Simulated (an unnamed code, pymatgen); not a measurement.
## Powder patterns of FeCoSO with pymatgen

Wanted: positions, intensities and indices of the lines of FeCoSO. A made-up structure: cell and coordinates come from a PBE relaxation of a made-up starting structure.

Library: pymatgen 2026.9.24; kinematic powder X-ray diffraction, neutral independent atoms without anomalous dispersion, Lorentz-polarisation factor of an unpolarised beam without monochromator.

## Run 1: Cu Kα1 X-rays, λ = 1.54056 Å

sample.cif:

```cif
data_sample
_cell_length_a 3.74868
_cell_length_b 3.74868
_cell_length_c 8.38382
_cell_angle_alpha 90.0000
_cell_angle_beta 90.0000
_cell_angle_gamma 90.0000
_space_group_name_H-M_alt 'P4/nmm'
_space_group_IT_number 129
loop_
_space_group_symop_operation_xyz
  'x,y,z'
  '-y+1/2,x+1/2,z'
  '-x,-y,z'
  'y+1/2,-x+1/2,z'
  'x+1/2,-y+1/2,-z'
  '-y,-x,-z'
  '-x+1/2,y+1/2,-z'
  'y,x,-z'
  '-x+1/2,-y+1/2,-z'
  'y,-x,-z'
  'x+1/2,y+1/2,-z'
  '-y,x,-z'
  '-x,y,z'
  'y+1/2,x+1/2,z'
  'x,-y,z'
  '-y+1/2,-x+1/2,z'
loop_
_atom_site_label
_atom_site_type_symbol
_atom_site_fract_x
_atom_site_fract_y
_atom_site_fract_z
_atom_site_occupancy
  Co1 Co 0.500000 0.500000 0.500000 1
  Fe1 Fe 0.000000 0.000000 0.000000 1
  S1 S 0.000000 0.500000 0.63767 1
  O1 O 0.000000 0.500000 0.08126 1
```

File run.py:

```python
from pymatgen.analysis.diffraction.xrd import XRDCalculator
from pymatgen.io.cif import CifParser

s = CifParser("sample.cif", occupancy_tolerance=1.01).parse_structures(primitive=False)[0]
print(s.composition.formula, "|", len(s), "sites | density %.3f g/cm^3" % s.density)
calc = XRDCalculator(wavelength="CuKa1")
pat = calc.get_pattern(s, two_theta_range=(5, 80))
rows = sorted(zip(pat.y, pat.x, pat.d_hkls, pat.hkls), key=lambda r: -r[0])[:25]
print("the strongest lines\n     I   2theta       d  hkl")
for i, tt, d, hkls in rows:
    print("%6.1f %8.3f %7.4f  " % (i, tt, d) + " ".join("(" + " ".join(map(str, h["hkl"])) + ")x%d" % h["multiplicity"] for h in hkls))
```

```console
$ python run.py
```

```text
Fe2 Co2 S2 O2 | 8 sites | density 4.590 g/cm^3
the strongest lines
     I   2theta       d  hkl
 100.0   21.177  4.1919  (0 0 2)x2
  63.8   40.219  2.2404  (1 1 2)x8
  40.5   55.876  1.6441  (1 1 4)x8
  36.3   48.530  1.8743  (2 0 0)x4
  28.6   53.509  1.7111  (2 0 2)x8
  19.7   32.003  2.7943  (1 0 2)x8
  19.3   33.787  2.6507  (1 1 0)x4
  10.3   71.068  1.3254  (2 2 0)x4
   9.3   75.113  1.2637  (2 2 2)x8
   8.1   77.095  1.2361  (1 1 6)x8
   6.5   43.124  2.0960  (0 0 4)x2
   6.4   66.915  1.3972  (2 0 4)x8
   5.0   59.320  1.5566  (2 1 2)x16
   4.6   26.016  3.4222  (1 0 1)x8
   3.4   66.907  1.3973  (0 0 6)x2
   3.1   10.543  8.3838  (0 0 1)x2
   2.7   47.221  1.9232  (1 1 3)x8
   1.7   60.430  1.5306  (1 0 5)x8
   1.5   31.999  2.7946  (0 0 3)x2
   1.0   55.882  1.6439  (2 1 1)x16
   0.8   59.318  1.5566  (2 0 3)x8
   0.6   72.075  1.3093  (1 0 6)x8
   0.3   49.809  1.8292  (2 0 1)x8
   0.2   77.108  1.2359  (3 0 1)x8
   0.1   72.088  1.3091  (2 2 1)x8
```

It took 0.7 s on 4 threads of AMD EPYC 9R45 (Zen 5) (shared host), peak memory 0.18 GiB.

25 lines are printed; the strongest is 002 at 21.18° (d = 4.192 Å).

## Run 2

Contents of run.py:

```python
from pymatgen.analysis.diffraction.xrd import XRDCalculator
from pymatgen.core import Lattice, Structure

s = Structure.from_spacegroup(
    "P4/nmm", Lattice.tetragonal(3.74868, 8.38382),
    ["Co", "Fe", "S", "O"],
    [[0.5, 0.5, 0.5],
     [0, 0, 0],
     [0, 0.5, 0.63767],
     [0, 0.5, 0.08126]], tol=1e-3)
print(s.composition.formula, "|", len(s), "sites | density %.3f g/cm^3" % s.density)
calc = XRDCalculator(wavelength="CuKa1")
pat = calc.get_pattern(s, two_theta_range=(0, 1.57))
from math import pi
print("  2theta        Q        d        I  hkl")
for tt, d, i, hkls in zip(pat.x, pat.d_hkls, pat.y, pat.hkls):
    if i >= 2:
        print(f"{tt:8.3f} {2 * pi / d:8.4f} {d:8.4f} {i:8.2f}  " + " ".join("(" + " ".join(map(str, h["hkl"])) + ")x%d" % h["multiplicity"] for h in hkls))
```

```console
$ python run.py
```

```text
Fe2 Co2 S2 O2 | 8 sites | density 4.590 g/cm^3
ValueError: max() iterable argument is empty
```

Time and hardware: 0.71 s on 4 threads of AMD EPYC 9R45 (Zen 5) (shared host), peak memory 0.18 GiB.

What went wrong?

The fault: two-theta range typed in radians. The range is in degrees of 2θ, so 0 to 1.57 holds next to nothing. This output isn't the pattern of the compound under the conditions meant.

**Reading.** The cell of run 1 is tetragonal, P4/nmm. In the true structure no condition holds for general hkl: the lattice is primitive. Further conditions: hk0: h+k=2n (conditions on zones mark glide planes, those on rows screw axes). Absences alone leave P4/n and P4/nmm; intensities must choose among them.

[Logs are printed without paths, hosts, clocks, repeated set-up lines and the standing remarks that a program may print on its own settings, such as how far it seeks lower states.]

[A formula made up here can match a known compound.]
